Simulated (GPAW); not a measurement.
# Rh chain with CO on top of one atom: current against bias, fitted and tested on a withheld row

System: Rh chain with CO on top of one atom, 17 Rh, 1 C and 1 O in the cell. Cell as run: a = 9.000, b = 9.000, c = 39.100 Å, angles 90.0, 90.0, 90.0°, 19 atoms. From the study “Ballistic transport through a Rh chain with CO on top of one atom, from relaxation to T(E)”.

Method: GPAW LCAO, PAW setups; relaxation of the junction within the symmetry of its start, lead ends held; GPAW LCAO, PAW setups; Landauer transmission from Green's functions with principal layers (ASE), zero bias (GPAW 26.7.0). Settings shared by all rows: DZP basis, PBE, grid spacing 0.18 Å, smearing width 0.1 eV, energies (-2, 2, 0.025) eV, broadening 0.0001 eV, 1×1×2 SCF mesh, 10 k-points along the leads, period 11.5 Å, temperature 300 K. This run has no spin polarisation, although Rh can carry a moment. The leads kept an estimated spacing and the cell its length, so the junction may be under some tension or compression. The geometry comes from the orbital basis, which tends to overbind, and kept the symmetry of the start, so a structure of lower symmetry may lie lower. The run had no spin polarisation, so a magnetic state, which chains and small molecules with open shells often have, wasn't tested. The currents use the zero-bias T(E) throughout, which holds only while the bias is small against the distance to the nearest feature.

Current through one cell, from the zero-bias transmission. not self-consistent under bias; the bias window is split evenly.

Results; the value marked ? is withheld:

| bias (V) | current (μA) |
| --- | --- |
| 0.1 | 15.4 |
| 0.2 | 31.4 |
| 0.5 | 77.3 |
| 1 | ? |
| 1.5 | 215.2 |
| 2 | 265.1 |

Q: Fit the rows given and predict the current at bias = 1 V.

**Law.** With a transmission fixed at zero bias and a window split evenly, the current is odd in the bias: the first term is the conductance and the next ones follow the change of the transmission across the window. In symbols, I = c1 V + c3 V³ + c5 V⁵, with current in μA.

**Fit.** Least squares on 5 rows gives c1 = 156.04, c3 = -5.2252 and c5 = -0.16179.

| bias (V) | computed | fit | computed − fit |
| --- | --- | --- | --- |
| 0.1 | 15.4 | 15.60 | -0.20 |
| 0.2 | 31.4 | 31.17 | 0.23 |
| 0.5 | 77.3 | 77.36 | -0.06 |
| 1.5 | 215.2 | 215.20 | 0.00 |
| 2 | 265.1 | 265.10 | 0.00 |

In this fit the linear term is a conductance of 2.01 G₀ (G₀ = 77.48 μS).

**Prediction.** At bias = 1 V the law predicts 150.65 μA. The computed value is 150.9 μA, 0.25 above the prediction (0.2 % of it). The row lies between fitted rows, so this is an interpolation. The miss is 1.8 times the rms residual of the fit, 0.14.

Run time: 6 min on 1 thread of Arm Neoverse V2, shared host (GPAW, transmission, PBE, LCAO, Rh17CO, 19 atoms, k-mesh 1×1×2, basis dzp, transverse mesh 1×1).

[Hosts, paths, dates, database ids (printed as entryN), source tags and the programs' standing remarks are cut or masked in the printed files.]
